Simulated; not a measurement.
# SnTe (puckered layers in the stacking of the orthorhombic crystal): the gap up the ladder of methods

Aim: the gap of SnTe (puckered layers in the stacking of the orthorhombic crystal) at several levels of theory on one structure, with the time that each takes.

Main program and level: unnamed code; density functionals, hybrids and G0W0, plane waves, PAW.

## (1) The structure

The cell holds 8 atoms: 4 Sn and 4 Te. Its edges and angles: a = 4.700 Å, b = 4.545 Å, c = 41.600 Å, α = 90.0°, β = 90.0°, γ = 90.0°. Regions: layer 1, 4 atoms (2 Sn and 2 Te); layer 2, 4 atoms (2 Sn and 2 Te). Vacuum lies along c.

The structure was relaxed with PBE-D3(BJ). At the settings of the band run the largest force is still 0.06 eV/Å. The runs that relaxed it are not among those shown. Spin-orbit coupling is left out unless a step names it. The Coulomb interaction is cut off across the vacuum.

The logs state that the PAW files were generated under PBE.

## (2) PBE on the 4×4×1 mesh

Levels along a band path and on the mesh show where this functional puts the band edges.

This step: DFT, PBE, plane waves, PAW; PAW set soft_1.

File input.yaml:

```yaml
crystal:
  lattice:
    - [4.6996032096, 0.0, 0.0]
    - [0.0, 4.544719793, 0.0]
    - [0.0, 0.0, 41.6]
  atoms:
    - { symbol: Sn, position: [0.0794067284, 0.25, 0.3905027063] }
    - { symbol: Sn, position: [0.5813456068, 0.75, 0.4603945484] }
    - { symbol: Te, position: [0.5175061868, 0.75, 0.3897058826] }
    - { symbol: Te, position: [0.0158126123, 0.25, 0.4604911314] }
    - { symbol: Sn, position: [0.9205932716, 0.75, 0.6094972937] }
    - { symbol: Sn, position: [0.4186543932, 0.25, 0.5396054516] }
    - { symbol: Te, position: [0.4824938132, 0.25, 0.6102941174] }
    - { symbol: Te, position: [0.9841873877, 0.75, 0.5395088686] }
  periodic: [true, true, false]
kpoints:
  mp_grid: { grid: [4, 4, 1] }
  band_path:
    path: [[0, 0, 0], [0.5, 0, 0], [0.5, 0.5, 0], [0, 0.5, 0], [0, 0, 0]]
    npoints: 10
hamiltonian:
  xc: pbe
  pseudopotentials: { kind: paw, paw: { folder: soft_1 } }
scf:
  occupations: { method: fermi_dirac, width: 0.02 }
  n_extra_bands: 6
output:
  eigenvalues: true
  forces: true
  stress: true
  write_density: true
  write_potential: true
  elf: true
  volumetric_format: npy
```

Started as:

```
> dft run input.yaml --threads 3 --pin off --max-ram 92160MiB --backend cuda --events-out ev --progress --plain --runs-dir out --devices 1 --max-vram 13GiB
```

Numbers of over 12 decimals in the logs are rounded to 6 here.

What it wrote:

```text
scf.n_extra_bands = 6 over 60 filled bands (N_el = 120.0): the run solves 66 bands
GPUs: using 1 of 1 available (devices: 1).
Engine: dft, x86_64-unknown-linux-gnu
Pseudopotentials: kind: paw
Pseudopotential: Sn, paw, valence charge 14, recommended cutoff 420 eV (normal), soft_1/Sn.paw
Pseudopotential: Te, paw, valence charge 16, recommended cutoff 420 eV (normal), soft_1/Te.paw
Functional definition: PBE
  parameter kappa = 0.804
  parameter beta = 0.066725
  exchange = pbe_x(kappa = kappa, mu = beta*pi^2/3)
  correlation = pbe_c(beta = beta)
device memory: the entry about to start is reckoned to put 6.9 GiB on a device that reports 39.3 GiB free (of which the cap on the GPU budget leaves the run 13.0 GiB)
GPU FFT provider: cuFFT
GPU libraries: cuBLAS 13.8.2, cuFFT 12.4.0, cuSOLVER 12.3.4
Crystal: 8 atoms, lattice volume = 888.509 Å³
Basis set: ecut = 420 eV, 17335 PW (Γ), exchange–correlation on 64×64×576 points (8 copies of the dense FFT grid, shifted against one another)
Bands: 66, of which v1, the nominal top of the filled ones, is band 60 counted from 1 (59 counted from 0)
Symmetry: 4 space group operations
Space group: P21/m (ITA 11), of the structure as read, at distance tolerance 9.6e-5 Å
k-points: 9 of 16
Non-local potential: Sn, projectors of the file, l = 0: 2, l = 1: 2, l = 2: 2, l = 3: 1
Non-local potential: Te, projectors of the file, l = 0: 2, l = 1: 2, l = 2: 2, l = 3: 1
PAW form: soft (Blöchl's): semilocal exchange-correlation on the pseudo side does not see the compensation charge
PAW one-centre angular grid: Sn, 590 points (default); XC on 64 Gauss nodes
PAW one-centre angular grid: Te, 590 points (default); XC on 64 Gauss nodes
Initial density: superposition of atomic densities (neutral atoms: chi_scale 0, normalization atom)
Initial wavefunctions: pseudopotential atomic-orbital guess
GPU buffer pool allocated for 294912 grid points (all kernels)
GPU transforms: local potential and band sums: pruned to the plane-wave sphere, on 32×32×288
Functional: x = pbe(κ = 0.804, μ = 0.219515), c = pbe(β = 0.066725)
iter 1 solved again at ethr=1.18e-3 eV; its pass at ethr=3.10e-3 eV (dr2=1.42e0 eV) is discarded
SCF iter   1: F=—  HF=-52019.634671 eV  |F-HF|=—  |Δ(HF+E_count)|=         —  Δρ=8.88e-3  dr2=1.43e0  ethr=1.18e-3  ⟨swp⟩=2.0  Hψ=4027  notcnv=0
preconditioner: auto → Resta (q_TF=auto, 1.954 Å⁻¹)  ε∞=2.3  [insulator: Δε(μ)=1.384 eV  Ē_g=6.959 eV  σ=0.020 eV  W_gap=1.00  n_scr=120 (ndim 8)  ℏωp=7.9 eV  f_vac=0.673  D(μ)=0.00/eV (n_scr^D=0)  ε∞_Penn≈2.3  vacuum switching on, ρ_ref=3.5e-3 e/Å³]
SCF iter   2: F=—  HF=-52019.334531 eV  |F-HF|=—  |Δ(HF+E_count)|=   3.00e-1  Δρ=4.24e-3  dr2=1.95e-1  ethr=1.18e-3  ⟨swp⟩=3.6  Hψ=924  notcnv=0
SCF iter   3: F=—  HF=-52019.351765 eV  |F-HF|=—  |Δ(HF+E_count)|=   1.72e-2  Δρ=2.05e-3  dr2=3.24e-1  ethr=1.63e-4  ⟨swp⟩=4.6  Hψ=1282  notcnv=0  defer=12
SCF iter   4: F=—  HF=-52019.330117 eV  |F-HF|=—  |Δ(HF+E_count)|=   2.16e-2  Δρ=1.28e-3  dr2=5.97e-2  ethr=1.63e-4  ⟨swp⟩=4.6  Hψ=896  notcnv=0  defer=14
SCF iter   5: F=—  HF=-52019.327447 eV  |F-HF|=—  |Δ(HF+E_count)|=   2.67e-3  Δρ=4.09e-4  dr2=4.39e-3  ethr=4.98e-5  ⟨swp⟩=3.2  Hψ=901  notcnv=0  defer=12
SCF iter   6: F=—  HF=-52019.327476 eV  |F-HF|=—  |Δ(HF+E_count)|=   2.97e-5  Δρ=8.46e-5  dr2=1.17e-4  ethr=3.66e-6  ⟨swp⟩=3.2  Hψ=877  notcnv=0  defer=12
SCF iter   7: F=—  HF=-52019.327358 eV  |F-HF|=—  |Δ(HF+E_count)|=   1.18e-4  Δρ=3.84e-5  dr2=1.29e-5  ethr=9.77e-8  ⟨swp⟩=3.4  Hψ=1367  notcnv=0  defer=12
SCF iter   8: F=—  HF=-52019.328266 eV  |F-HF|=—  |Δ(HF+E_count)|=   9.07e-4  Δρ=1.78e-5  dr2=4.01e-6  ethr=1.08e-8  ⟨swp⟩=3.1  Hψ=1345  notcnv=0  defer=12
SCF iter   9: F=—  HF=-52019.328265 eV  |F-HF|=—  |Δ(HF+E_count)|=   9.84e-7  Δρ=6.91e-6  dr2=4.12e-7  ethr=3.34e-9  ⟨swp⟩=3.6  Hψ=1299  notcnv=0  defer=12
SCF iter  10: F=-52019.328265 eV  HF=-52019.328265 eV  |F-HF|=3.11e-8  |Δ(HF+E_count)|=   4.82e-8  Δρ=1.89e-6  dr2=4.46e-8  ethr=8.33e-11  ⟨swp⟩=25.4  Hψ=6809  notcnv=0
SCF 1 converged in 10 iterations: F = -52019.328265 eV  dr2 = 4.46e-8
[...]
device memory: the entry about to start is reckoned to put 5.2 GiB on a device that reports 27.3 GiB free (of which the cap on the GPU budget leaves the run 13.0 GiB)
NSCF: frozen V_eff on 41 k-points
SCF converged after 10 iterations
Free energy (F): -52019.328265 eV
Harris-Foulkes:  -52019.328265 eV  (|F-HF|=3.11e-8)
Internal energy: -52019.328265 eV  (E = F + TS)
E sigma→0 (E₀):  -52019.328265 eV
Fermi energy:    -3.964373 eV
--- Per-component energies (eV) ---
  E_band       = -3021.237860
  E_kinetic    = 1349.524395
  E_local      = -401787.981694  (includes V_loc(G=0)·N_el)
  E_nonlocal   = 844.125869
  E_hartree    = 200084.331159
  E_xc         = -989.248688
  E_vxc        = -722.359284  (∫ρ·V_xc dr)
  E_paw        = -36159.108492  (= ΣΔE_a)
  E_vpaw       = -2873.174488  (= ΣTr[D̂ρ^β])
  E_aug_tail   = 0.001536  (compensation charges beyond the density's cutoff)
  E_ewald      = 184639.027650
  E_smearing   = -0.000000  (= −TS)
  E_closure    = -0.000000  (closes the sum)
  Σ components = -52019.328265   (vs F -52019.328265, Δ=0.00e0)
--- Forces (eV/Å), atoms counted from 1 ---
  atom   1  Sn     0.01060343    -0.00000000     0.01867937
  atom   2  Sn    -0.00466413    -0.00000000    -0.05183821
  atom   3  Te    -0.00976436     0.00000000     0.00661053
  atom   4  Te     0.02523557     0.00000000    -0.05562517
  atom   5  Sn    -0.01060343     0.00000000    -0.01867937
  atom   6  Sn     0.00466413     0.00000000     0.05183821
  atom   7  Te     0.00976436    -0.00000000    -0.00661053
  atom   8  Te    -0.02523557    -0.00000000     0.05562517
  max |Σ_I F_I| component: 1.39e-17 eV/Å
--- 2D stress c σ (N/m, compression-positive) ---
       -0.280782      -0.000000       0.000000
       -0.000000       0.070350       0.000000
        0.000000       0.000000       0.000000
  P = ½ c Tr σ = -0.1052 N/m
--- Band table (eV; the first three rows and the last of 9) ---
  k-point 0: bands = [... 56 lower, -5.8956, -5.8002, -5.0858, -4.8023, -3.3145, -2.0369, -1.7519 (-1.7519°), -1.6746 (-1.6746°), ... 2 higher]
  k-point 1: bands = [... 56 lower, -5.4136, -5.2827, -4.9867, -4.9654, -3.2044, -2.7519, -2.4783, -2.2598, ... 2 higher]
  k-point 2: bands = [... 56 lower, -5.1072, -5.1072, -4.8256, -4.8256, -3.2755, -3.2755, -3.0522, -3.0522, ... 2 higher]
  k-point 8: bands = [... 56 lower, -6.0299, -6.0299, -5.7948, -5.7948, -1.8391, -1.8391, -1.7036, -1.7036, ... 2 higher]
  ° read free of the cell's end (the report's vacuum.weakly_bound_levels)
```

It took 15 s on 1 × NVIDIA H100 80GB HBM3 (shared by 6 runs) with 3 threads of AMD EPYC 7R13 (Zen 3), shared host; peak memory 1.4 GiB; 12 s of CPU time.

This step gave:

* filled bands: 60
* gap: 0.6995 eV
* valence top at: k = (0.400, 0.000, 0.000)
* conduction bottom at: k = (0.400, 0.000, 0.000)
* least direct gap: 0.6995 eV
* cell height: 41.6 Å
* thickness between outer atoms: 9.176 Å
* ionisation potential (top face): 4.211 eV
* electron affinity (top face): 3.512 eV

Over mesh and path the gap is 0.699 eV, direct, at k = (0.400, 0.000, 0.000). On the 4×4×1 mesh alone the same run gives 1.252 eV, so that mesh misses an edge of PBE: 1.252 − 0.699 = +0.553 eV.

## (3) PBE+SOC on the 4×4×1 mesh

This run has two-component orbitals with spin-orbit coupling.

This step: DFT, PBE with spin-orbit coupling, plane waves, PAW; PAW set soft_1.

Edit input.yaml of step 2 so:

```diff
@@ -18,10 +18,18 @@
   band_path:
-    path: [[0, 0, 0], [0.5, 0, 0], [0.5, 0.5, 0], [0, 0.5, 0], [0, 0, 0]]
-    npoints: 10
+    path:
+      - [0.0, 0.0, 0.0]
+      - [0.5, 0.0, 0.0]
+      - [0.5, 0.5, 0.0]
+      - [0.0, 0.5, 0.0]
+      - [0.4, 0.0, 0.0]
+    npoints: 1
 hamiltonian:
   xc: pbe
-  pseudopotentials: { kind: paw, paw: { folder: soft_1 } }
+  pseudopotentials: { kind: paw_fr, paw: { folder: soft_1 } }
 scf:
   occupations: { method: fermi_dirac, width: 0.02 }
-  n_extra_bands: 6
+  n_extra_bands: 12
+magnetization:
+  noncollinear: true
+  spin_orbit: true
 output:
```

What it wrote:

```text
[...]
GPUs: using 1 of 1 available (devices: 1).
[...]
non-collinear run that drives no moment, with spin-orbit: no starting moment large enough to seed its density (crystal.atoms[].spin), no starting occupations that ask for one, no magnetisation constraint and no magnetic field, so the semilocal B_xc is pinned to zero
[...]
GPU FFT provider: cuFFT
GPU libraries: cuBLAS 13.8.2, cuFFT 12.4.0, cuSOLVER 12.3.4
Crystal: 8 atoms, lattice volume = 888.509 Å³
Basis set: ecut = 420 eV, 17335 PW (Γ), exchange–correlation on 64×64×576 points (8 copies of the dense FFT grid, shifted against one another)
Bands: 132, of which v1, the nominal top of the filled ones, is band 120 counted from 1 (119 counted from 0)
Symmetry: 4 space group operations + 4 with time reversal
[...]
k-points: 9 of 16
[...]
atom   6  Sn    -0.00703861     0.00000000     0.04170433
  atom   7  Te     0.02346330    -0.00000000     0.00860882
  atom   8  Te    -0.01330677    -0.00000000     0.04323099
  max |Σ_I F_I| component: 6.94e-18 eV/Å
--- 2D stress c σ (N/m, compression-positive) ---
       -0.225835      -0.000000       0.000000
       -0.000000       0.108010       0.000000
        0.000000       0.000000       0.000000
  P = ½ c Tr σ = -0.0589 N/m
--- Band table (eV; the first three rows and the last of 9) ---
  k-point 0: bands = [... 116 lower, -5.0108, -5.0108, -4.7202, -4.7202, -3.3290, -3.3290, -2.1118, -2.1118, ... 8 higher]
  k-point 1: bands = [... 116 lower, -4.9072, -4.9072, -4.8257, -4.8257, -3.2687, -3.2687, -2.7830, -2.7830, ... 8 higher]
  k-point 2: bands = [... 116 lower, -4.7876, -4.7876, -4.7876, -4.7876, -3.3295, -3.3295, -3.3295, -3.3295, ... 8 higher]
  k-point 8: bands = [... 116 lower, -5.7692, -5.7692, -5.7692, -5.7692, -1.8711, -1.8711, -1.8711, -1.8711, ... 8 higher]
  ° read free of the cell's end (the report's vacuum.weakly_bound_levels)
[key lines of the parts left out:]
SCF converged after 10 iterations
Magnetization: |M| = 0.0000 μB,  M = (+0.0000, +0.0000, +0.0000) μB
Free energy (F): -52038.729161 eV
Fermi energy:    -3.980042 eV
```

Elapsed: 14 s, on 1 × NVIDIA H100 80GB HBM3 (shared by 6 runs) with 3 threads; peak memory 2.2 GiB.

This step gave:

- gap: 0.6070 eV
- valence top at: k = (0.400, 0.000, 0.000)
- conduction bottom at: k = (0.400, 0.000, 0.000)
- least direct gap: 0.6070 eV
- cell height: 41.6 Å
- thickness between outer atoms: 9.176 Å
- ionisation potential (top face): 4.169 eV
- electron affinity (top face): 3.562 eV

Over mesh and listed points the gap is 0.607 eV, direct, at k = (0.400, 0.000, 0.000). On the 4×4×1 mesh alone the same run gives 1.167 eV, so that mesh misses an edge of PBE+SOC: 1.167 − 0.607 = +0.560 eV. PBE+SOC against PBE: 0.607 − 0.699 = −0.092 eV, with the same mesh, set of files (read in its fully relativistic form for the spin-orbit run) and cutoff, and both edges at the same k points. The spin-orbit run sees mesh and listed points alone, so its gap is an upper bound: the coupling can move an edge off these points, and the change over the zone, its sign included where it is small, is not known.

## (4) HSE06 on the 4×4×1 mesh

HSE06 mixes in a quarter of exact exchange at short range.

This step: DFT, HSE06, plane waves, PAW; PAW set soft_1.

Edit input.yaml of step 3 so:

```diff
@@ -26,14 +26,9 @@
 hamiltonian:
-  xc: pbe
-  pseudopotentials: { kind: paw_fr, paw: { folder: soft_1 } }
+  xc: hse06
+  pseudopotentials: { kind: paw, paw: { folder: soft_1 } }
 scf:
-  occupations: { method: fermi_dirac, width: 0.02 }
-  n_extra_bands: 12
-magnetization:
-  noncollinear: true
-  spin_orbit: true
+  occupations: { method: fixed }
+  n_extra_bands: 6
 output:
   eigenvalues: true
-  forces: true
-  stress: true
   write_density: true
```

What it wrote:

```text
[...]
GPUs: using 1 of 1 available (devices: 1).
[...]
davidson cushion auto → on  (no smearing: the cushion is to keep the highest requested band from converging to the state above it; pin scf.eigensolver.cushion to override)
[...]
GPU FFT provider: cuFFT
GPU libraries: cuBLAS 13.8.2, cuFFT 12.4.0, cuSOLVER 12.3.4
Crystal: 8 atoms, lattice volume = 888.509 Å³
Basis set: ecut = 420 eV, 17335 PW (Γ)
[...]
k-point 0: bands = [... 56 lower, -6.3820, -6.2785, -5.4642, -5.1838, -3.1675, -1.7998, -1.5641, -1.5069, ... 2 higher]
  k-point 1: bands = [... 56 lower, -5.8044, -5.6449, -5.3395, -5.2765, -3.0269, -2.5822, -2.2751, -2.0527, ... 2 higher]
  k-point 2: bands = [... 56 lower, -5.3957, -5.3957, -5.1074, -5.1074, -3.1585, -3.1585, -2.9211, -2.9211, ... 2 higher]
  k-point 8: bands = [... 56 lower, -6.5308, -6.5308, -6.2760, -6.2760, -1.5690, -1.5690, -1.4465, -1.4465, ... 2 higher]
  the weakly bound empty levels are not read free of the cell's end (exact_exchange)
[key lines of the parts left out:]
Free energy (F): -52053.337666 eV
Fermi energy:    -4.780368 eV
```

Wall time 89 s (1 × NVIDIA H100 80GB HBM3 (shared by 6 runs) with 3 threads); peak memory 2.3 GiB; 1.8 min of CPU time.

Numbers from this step:

```yaml
gap: 0.9906 eV
valence_top_at: k = (0.400, 0.000, 0.000)
conduction_bottom_at: k = (0.400, 0.000, 0.000)
least_direct_gap: 0.9906 eV
ionisation_potential_top_face: 4.419 eV
electron_affinity_top_face: 3.428 eV
exact_exchange_fraction: 0.25
```

Over mesh and listed points the gap is 0.991 eV, direct, at k = (0.400, 0.000, 0.000). On the 4×4×1 mesh alone the same run gives 1.538 eV, so that mesh misses an edge of HSE06: 1.538 − 0.991 = +0.547 eV. HSE06 against PBE: 0.991 − 0.699 = +0.292 eV, with the same mesh, files and cutoff, and both edges at the same k points. The program's warnings for this run: xc potential rough in thin density.

## (5) G0W0@PBE, 4×4×1 mesh, 1181 empty bands, screening to 70 eV, PAW set soft_1 files

G0W0 replaces the xc potential by a self-energy built once from the orbitals of the start. Levels are corrected in the window of bands that the input names, at points of the mesh.

This step: G0W0 on PBE, plane waves, PAW; PAW set soft_1.

Edit input.yaml of step 4 so:

```diff
@@ -17,12 +17,4 @@
   mp_grid: { grid: [4, 4, 1] }
-  band_path:
-    path:
-      - [0.0, 0.0, 0.0]
-      - [0.5, 0.0, 0.0]
-      - [0.5, 0.5, 0.0]
-      - [0.0, 0.5, 0.0]
-      - [0.4, 0.0, 0.0]
-    npoints: 1
 hamiltonian:
-  xc: hse06
+  xc: pbe
   pseudopotentials: { kind: paw, paw: { folder: soft_1 } }
@@ -30,8 +22,8 @@
   occupations: { method: fixed }
-  n_extra_bands: 6
-output:
-  eigenvalues: true
-  write_density: true
-  write_potential: true
-  elf: true
-  volumetric_format: npy
+  convergence: { dr2_threshold: 1.0e-10 }
+gw:
+  n_empty_bands: 1181
+  ecut_chi: 70.0
+  qp_bands: [v2, c2]
+  qp_kpoints: band_edges
+  screening: { model: contour_deformation }
```

What it wrote:

```text
GPUs: using 1 of 1 available (devices: 1).
[...]
GPU FFT provider: cuFFT
GPU libraries: cuBLAS 13.8.2, cuFFT 12.4.0, cuSOLVER 12.3.4
Crystal: 8 atoms, lattice volume = 888.509 Å³
Basis set: ecut = 420 eV, 17335 PW (Γ)
Bands: 72, of which v1, the nominal top of the filled ones, is band 60 counted from 1 (59 counted from 0)
Symmetry: 4 space group operations
[...]
k-points: 9 of 16
[...]
1    62     -2.7518    -8.1725    -3.2983   -11.5936  0.7274    -2.6286    -2.6291  root
[...]
6    59     -4.5995   -13.5647     0.2483   -13.1123  0.7190    -4.8050    -4.8036  root
     6    60     -4.5828   -13.2176     0.1138   -12.9057  0.7261    -4.7821    -4.7809  root
     6    61     -3.2927    -9.4407    -2.6416   -12.1098  0.7275    -3.2651    -3.2651  root
     6    62     -3.1970    -8.3090    -3.0935   -11.4985  0.7280    -3.1008    -3.1011  root
[key lines of the parts left out:]
SCF converged after 13 iterations
Free energy (F): -52019.328292 eV
Fermi energy:    -4.582825 eV
```

Wall time 98 s (1 × NVIDIA H100 80GB HBM3 (shared by 6 runs) with 3 threads); peak memory 6.8 GiB; 2.7 min of CPU time.

Numbers from this step:

```
bands summed                                    : 1241
plane waves in the screening matrix             : 1177
G0W0 gap over the corrected points              : 1.479 eV
k of the valence top                            : -0.5, 0, 0
k of the conduction bottom                      : 0.25, 0, 0
starting gap on the mesh                        : 1.252 eV
Z at the valence top                            : 0.7261
Z at the conduction bottom                      : 0.7328
least direct G0W0 gap over the corrected points : 1.516 eV
```

Over 6 of 9 irreducible mesh points the G0W0 gap is 1.479 eV, from k = (-0.500, 0.000, 0.000) to k = (0.250, 0.000, 0.000). The PBE gap of this run on the mesh is 1.252 eV. The two states that bound the G0W0 gap lie that far apart at the start, so the correction of the gap is 1.479 − 1.252 = +0.227 eV. The program's warnings for this run: eigensolver not converged.

(Part 1 of 2 ends here.)

[Paths, hosts, dates, memory and timing lines, banners, echoed tables and standing remarks are left out of the program output.]

[Logs are printed without paths, hosts, clocks, repeated set-up lines and the standing remarks that a program may print on its own settings, such as how far it seeks lower states.]

[Runs of the session that timed out or met a known fault of the program may be left out.]

[Cells called generated may have been cut or substituted from an entry of the Crystallography Open Database or the Materials Project.]

[Hosts, paths, dates, database ids (printed as entryN), source tags and the programs' standing remarks are cut or masked in the printed files.]
